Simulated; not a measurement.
# SnS2/SnS2 (1T bilayer): band gap by G0W0 on LDA

Aim: the quasiparticle gap of SnS2/SnS2 (1T bilayer), starting from LDA.

Main program and level: unnamed code; LDA, then G0W0 on it, plane waves, PAW.

This is a report of a sequence of runs, with most program output left out.

## 1. Starting point

The cell holds 6 atoms: 2 Sn and 4 S. Cell: a = 3.625 Å, b = 3.625 Å, c = 40.700 Å, α = 90.0°, β = 90.0°, γ = 120.0°. Regions: layer 1 (SnS2), 3 atoms (1 Sn and 2 S); layer 2 (SnS2), 3 atoms (1 Sn and 2 S). Vacuum lies along c.

The structure was relaxed with LDA. The runs that relaxed it are not among those shown. The Coulomb interaction is cut off across the vacuum.

The logs state that the PAW files were generated under PBE.

## 2. The LDA band structure

Levels along a band path and on the mesh show where this functional puts the band edges.

This step: DFT, LDA, plane waves, PAW; PAW set soft_1.

The input, input.yaml:

```yaml
crystal:
  lattice:
    - [3.6253644317, 0.0, 0.0]
    - [-1.8126822159, 3.1396576958, 0.0]
    - [0.0, 0.0, 40.7]
  atoms:
    - { symbol: Sn, position: [0.0, 0.0, 0.4284781192] }
    - { symbol: S, position: [0.3333333333, 0.6666666667, 0.4644978427] }
    - { symbol: S, position: [0.6666666667, 0.3333333333, 0.3925396958] }
    - { symbol: Sn, position: [0.3333333333, 0.6666666667, 0.5715218808] }
    - { symbol: S, position: [0.6666666667, 0.3333333333, 0.6074603042] }
    - { symbol: S, position: [0.0, 0.0, 0.5355021573] }
  periodic: [true, true, false]
kpoints:
  mp_grid: { grid: [6, 6, 1] }
  band_path:
    path:
      - [0, 0, 0]
      - [0.5, 0, 0]
      - [0.3333333333333, 0.3333333333333, 0]
      - [0, 0, 0]
    npoints: 10
hamiltonian:
  xc: lda
  pseudopotentials: { kind: paw, paw: { folder: soft_1 }, xc_functional: pbe }
scf:
  occupations: { method: fermi_dirac, width: 0.02 }
  n_extra_bands: 6
output:
  eigenvalues: true
  write_density: true
  write_potential: true
  elf: true
  volumetric_format: npy
```

Launch:

```
> dft run input.yaml --threads 4 --pin off --max-ram 17510MiB --backend cpu --events-out ev --progress --plain --runs-dir out
```

It took 7.2 s on 4 threads of Arm Neoverse V1, shared host; peak memory 0.76 GiB.

This step gave:

- filled bands: 26
- gap: 1.180 eV
- valence top at: k = (0.150, 0.000, 0.000)
- conduction bottom at: M
- least direct gap: 1.420 eV
- cell height: 40.7 Å
- thickness between outer atoms: 8.747 Å
- ionisation potential (top face): 6.850 eV
- electron affinity (top face): 5.670 eV

Over mesh and path the gap is 1.180 eV, from k = (0.150, 0.000, 0.000) to k = (0.500, 0.000, 0.000). The least direct gap found is 1.420 eV, at k = (0.500, 0.000, 0.000). On the 6×6×1 mesh alone the same run gives 1.182 eV, so that mesh misses an edge of LDA: 1.182 − 1.180 = +0.002 eV. The program's warnings for this run: xc potential rough in thin density.

Electronic bands along the path, in eV, zero at the top of the highest nominally filled band:

```
  point  band 23  band 24  band 25  band 26  band 27  band 28  band 29  band 30
      Γ    -0.19    -0.19    -0.11    -0.11     2.17     2.85     3.58     3.70
halfway    -1.02    -0.25    -0.22    -0.06     2.40     2.58     4.65     5.00
      M    -0.96    -0.44    -0.28    -0.24     1.18     1.64     4.45     4.61
halfway    -1.01    -0.96    -0.61    -0.32     2.05     2.48     5.45     5.60
      K    -0.91    -0.82    -0.82    -0.62     2.65     2.65     5.47     5.98
halfway    -1.10    -0.78    -0.69    -0.04     2.74     2.96     5.32     5.52
      Γ    -0.19    -0.19    -0.11    -0.11     2.17     2.85     3.58     3.70
```

Electrostatic potential energy in the ca plane at fractional y = 0.000, with atoms of Sn and S within 0.2 Å of it. With pseudopotentials it is smooth inside the atoms' cores, unlike the true potential.

Values in eV, 5 rows by 16 columns, each cell a mean:
```
  0   0   0   0   0   0  -1  -6 -25 -25  -5  -1 -15 -34  -8  -3
  0   0   0   0   0   0  -1  -5 -11 -11  -5  -1  -3  -7  -9  -7
  0   0   0   0   0   0  -2  -7  -5  -5  -7  -2  -1  -4 -13 -10
  0   0   0   0   0   0  -1  -5 -17 -16  -5  -1  -4 -13  -8  -6
  0   0   0   0   0   0  -1  -6 -22 -22  -6  -1 -18 -37 -10  -3
```
Columns run along c (16.0 Å, from fractional 0.21 to 0.61 of the cell; values clipped at the 3rd and 97th percentile), rows up along a (3.6 Å). Atoms in or near the plane, at fractional coordinates: Sn at (0.43, 0.00), S at (0.54, 0.00).

Valence density in the ca plane at fractional y = 0.000, with atoms of Sn and S within 0.2 Å of it. It is the smooth field of the valence electrons, not physical close to the nuclei.

Ten steps, logarithmic in the rise over the least value, from '0' (0 e/Å³) to '9' (11 e/Å³), each cell a mean:
```
00000000000000000000125898631100124544432100
00000000000000000001123566422100013444432111
00000000000000000011222233222210011233322222
00000000000000000012332212223221000111222333
00000000000000000012332211223221000011223333
00000000000000000012222222222211001122222223
00000000000000000001223344322110012344322211
00000000000000000000124787521100023455432111
00000000000000000000125899731000124534532100
```
Columns run along c (16.0 Å, from fractional 0.21 to 0.61 of the cell), rows up along a (3.6 Å). Atoms in or near the plane, at fractional coordinates: Sn at (0.43, 0.00), S at (0.54, 0.00).

## 3. The quasiparticle correction

G0W0 replaces the xc potential by a self-energy built once from the orbitals of the start. Levels are corrected in the window of bands that the input names, at points of the mesh.

This step: G0W0 on LDA, plane waves, PAW; PAW set soft_1.

input.yaml, the sections that differ from step 2:

```yaml
kpoints:
  mp_grid: { grid: [6, 6, 1] }
scf:
  occupations: { method: fixed }
  convergence: { dr2_threshold: 1.0e-10 }
gw:
  n_empty_bands: 683
  ecut_chi: 75.0
  qp_bands: [v2, c2]
  qp_kpoints: band_edges
  screening: { model: contour_deformation }
# crystal, hamiltonian: as in step 2
# output: removed
```

Wall time 10 min (4 threads); peak memory 5.3 GiB; 40 min of CPU time.

Numbers from this step:

```yaml
bands_summed: 709
plane_waves_in_the_screening_matrix: 723
q_points_in_the_mesh: 36
g0w0_gap_over_the_corrected_points: 2.327 eV
k_of_the_valence_top: 0, 0.1667, 0
k_of_the_conduction_bottom: 0, -0.5, 0
starting_gap_on_the_mesh: 1.182 eV
z_at_the_valence_top: 0.7357
z_at_the_conduction_bottom: 0.7708
least_direct_g0w0_gap_over_the_corrected_points: 2.596 eV
```

Over 6 of 7 irreducible mesh points the G0W0 gap is 2.327 eV, from k = (0.000, 0.167, 0.000) to k = (0.000, -0.500, 0.000). The LDA gap of this run on the mesh is 1.182 eV. The two states that bound the G0W0 gap lie that far apart at the start, so the correction of the gap is 2.327 − 1.182 = +1.145 eV.

Labels follow the order of the start: v1 is the top filled band, c1 the lowest empty one; levels that stay degenerate share a row, the window can cut a multiplet, doubted levels are not marked in this list, bands outside the window were not corrected, and the list may be a part of the corrected levels. Levels before and after the correction, in eV, zero at the valence-band top of each column:

```csv
,conduction bottom,valence top
Kohn-Sham,1.18,0.00
G0W0,2.33,0.00
```

|  | level | occupation | energy (eV) |
| --- | --- | --- | --- |
| Kohn-Sham | (0 0.167 0) v2 | 2 | -0.128 |
| Kohn-Sham | (0 0.167 0) v1 | 2 | 0.000 |
| Kohn-Sham | (0 0.167 0) c1 | 0 | 2.888 |
| Kohn-Sham | (0 0.167 0) c2 | 0 | 2.969 |
| Kohn-Sham | (0 -0.5 0) v2 | 2 | -0.276 |
| Kohn-Sham | (0 -0.5 0) v1 | 2 | -0.238 |
| Kohn-Sham | (0 -0.5 0) c1 | 0 | 1.182 |
| Kohn-Sham | (0 -0.5 0) c2 | 0 | 1.645 |
| G0W0 | (0 0.167 0) v2 | 2 | -0.140 |
| G0W0 | (0 0.167 0) v1 | 2 | 0.000 |
| G0W0 | (0 0.167 0) c1 | 0 | 4.156 |
| G0W0 | (0 0.167 0) c2 | 0 | 4.246 |
| G0W0 | (0 -0.5 0) v2 | 2 | -0.380 |
| G0W0 | (0 -0.5 0) v1 | 2 | -0.269 |
| G0W0 | (0 -0.5 0) c1 | 0 | 2.327 |
| G0W0 | (0 -0.5 0) c2 | 0 | 2.833 |

The parts of the quasiparticle energy for the two states that bound the G0W0 gap, in eV on the run's own scale (QP = start + Σx + Σc − Vxc, with Σc at the quasiparticle energy):

```
             edge                       k  band   start       Σx      Σc      Vxc      Z      QP
      valence top   (0.000, 0.167, 0.000)    26  −6.852  −18.348   1.810  −16.205  0.736  −7.186
conduction bottom  (0.000, -0.500, 0.000)    27  −5.670  −10.418  −3.067  −14.296  0.771  −4.859
```

## 4. Spin-orbit coupling

This run has two-component orbitals with spin-orbit coupling.

This step: DFT, LDA with spin-orbit coupling, plane waves, PAW; PAW set soft_1.

Edit input.yaml of step 3 so:

```diff
@@ -15,13 +15,19 @@
   mp_grid: { grid: [6, 6, 1] }
+  band_path:
+    path:
+      - [0.0, 0.0, 0.0]
+      - [0.5, 0.0, 0.0]
+      - [0.3333333333, 0.3333333333, 0.0]
+      - [0.15, 0.0, 0.0]
+    npoints: 1
 hamiltonian:
   xc: lda
-  pseudopotentials: { kind: paw, paw: { folder: soft_1 }, xc_functional: pbe }
+  pseudopotentials: { kind: paw_fr, paw: { folder: soft_1 }, xc_functional: pbe }
 scf:
-  occupations: { method: fixed }
-  convergence: { dr2_threshold: 1.0e-10 }
-gw:
-  n_empty_bands: 683
-  ecut_chi: 75.0
-  qp_bands: [v2, c2]
-  qp_kpoints: band_edges
-  screening: { model: contour_deformation }
+  occupations: { method: fermi_dirac, width: 0.02 }
+  n_extra_bands: 12
+magnetization:
+  noncollinear: true
+  spin_orbit: true
+output:
+  eigenvalues: true
```

Wall time 32 s (4 threads); peak memory 1.8 GiB; 2.1 min of CPU time.

Numbers from this step:

| Item | Value |
| --- | --- |
| gap | 1.183 eV |
| valence top at | k = (0.150, 0.000, 0.000) |
| conduction bottom at | M |
| least direct gap | 1.413 eV |
| cell height | 40.7 Å |
| thickness between outer atoms | 8.747 Å |
| ionisation potential (top face) | 6.846 eV |
| electron affinity (top face) | 5.664 eV |

Over mesh and listed points the gap is 1.183 eV, from k = (0.150, 0.000, 0.000) to k = (0.500, 0.000, 0.000). The least direct gap found is 1.413 eV, at k = (0.500, 0.000, 0.000). On the 6×6×1 mesh alone the same run gives 1.185 eV, so that mesh misses an edge of LDA+SOC: 1.185 − 1.183 = +0.002 eV. LDA+SOC against LDA: 1.183 − 1.180 = +0.003 eV, with the same mesh, set of files (read in its fully relativistic form for the spin-orbit run) and cutoff, and both edges at the same k points. The spin-orbit run sees mesh and listed points alone, so its gap is an upper bound: the coupling can move an edge off these points, and the change over the zone, its sign included where it is small, is not known.

## 5. The runs together

Each gap is the least one over the points named; times are wall times on shared hosts, not benchmarks. A G0W0 time includes the run's own self-consistent start. Runs with listed points see these and the mesh alone, so an edge that moves elsewhere is missed. Rows marked * are further runs, not shown as steps, whose inputs differ from the G0W0 step on the same start in the columns given; solver thresholds can differ too. Symmetry makes (0.500, 0.000, 0.000) and (0.000, -0.500, 0.000) one point.

```
    level   mesh       files, cutoff  bands summed, screening                          points  gap (eV)            valence top       conduction bottom  least direct gap (eV)     time
      LDA  6×6×1  soft_1 PAW, 420 eV                        -                   mesh and path     1.180  (0.150, 0.000, 0.000)   (0.500, 0.000, 0.000)                  1.420    7.2 s
  LDA+SOC  6×6×1  soft_1 PAW, 420 eV                        -          mesh and listed points     1.183  (0.150, 0.000, 0.000)   (0.500, 0.000, 0.000)                  1.413     32 s
G0W0@LDA*  6×6×1  soft_1 PAW, 420 eV               302, 41 eV  6 of 7 irreducible mesh points     2.300  (0.000, 0.167, 0.000)  (0.000, -0.500, 0.000)                  2.585  1.8 min
 G0W0@LDA  6×6×1  soft_1 PAW, 420 eV               709, 75 eV  6 of 7 irreducible mesh points     2.327  (0.000, 0.167, 0.000)  (0.000, -0.500, 0.000)                  2.596   10 min
```

## 6. Results

```json
{"LDA gap over mesh and path": "1.180 eV, from k = (0.150, 0.000, 0.000) to k = (0.500, 0.000, 0.000)", "G0W0@LDA gap over 6 of 7 irreducible mesh points": "2.327 eV, from k = (0.000, 0.167, 0.000) to k = (0.000, -0.500, 0.000)", "LDA+SOC gap over mesh and listed points": "1.183 eV", "GW settings": "6×6×1 mesh, 683 empty bands, screening to 75 eV, PAW set soft_1 files", "known limits": "finite bands, screening cutoff and k mesh; no spin-orbit coupling in G0W0"}
```

Over 6 of 7 irreducible mesh points the G0W0 gap is 2.327 eV, from k = (0.000, 0.167, 0.000) to k = (0.000, -0.500, 0.000). The LDA gap of this run on the mesh is 1.182 eV. The two states that bound the G0W0 gap lie that far apart at the start, so the correction of the gap is 2.327 − 1.182 = +1.145 eV. The valence state moves by −7.186 − (−6.852) = −0.334 eV and the conduction state by −4.859 − (−5.670) = +0.811 eV, on the run's own scale; with 302 bands the edge states move by −0.032 and +1.086 eV, so the split between the edges depends on the bands and cutoff. Over mesh and path, LDA puts the valence top at k = (0.150, 0.000, 0.000), where no G0W0 correction was computed. The G0W0 gap over the whole zone is therefore not known from this run; at its settings it can only be equal to or under the 2.327 eV found, and no correction is carried over from another point. For the start itself the gap is 1.180 eV over mesh and path and 1.182 eV on the mesh of the G0W0 run. From 302 bands and 41 eV to 709 bands and 75 eV the gap moves by 2.327 − 2.300 = +0.027 eV; bands and screening cutoff rise together, so their parts are not told apart. Two runs can't test a law of convergence, so the limit is not known. LDA+SOC against LDA: 1.183 − 1.180 = +0.003 eV, with the same mesh, set of files (read in its fully relativistic form for the spin-orbit run) and cutoff, and both edges at the same k points. The spin-orbit run sees mesh and listed points alone, so its gap is an upper bound: the coupling can move an edge off these points, and the change over the zone, its sign included where it is small, is not known. What spin-orbit coupling does to the G0W0 levels was not computed, so no sum with the G0W0 gap is formed. The G0W0 runs are scalar-relativistic. No pair of G0W0 runs that differ in the mesh alone is shown (6×6×1 is a supercell whose nearest images lie 22 Å apart), so the error from the mesh is not known here. G0W0 is shown with one set of atomic data (soft_1 PAW), so the error from the files is not known here.

[Paths, hosts, dates, memory and timing lines, banners, echoed tables and standing remarks are left out of the program output.]

[Logs are printed without paths, hosts, clocks, repeated set-up lines and the standing remarks that a program may print on its own settings, such as how far it seeks lower states.]

[Runs of the session that timed out or met a known fault of the program may be left out.]

[Cells called generated may have been cut or substituted from an entry of the Crystallography Open Database or the Materials Project.]

[Hosts, paths, dates, database ids (printed as entryN), source tags and the programs' standing remarks are cut or masked in the printed files.]
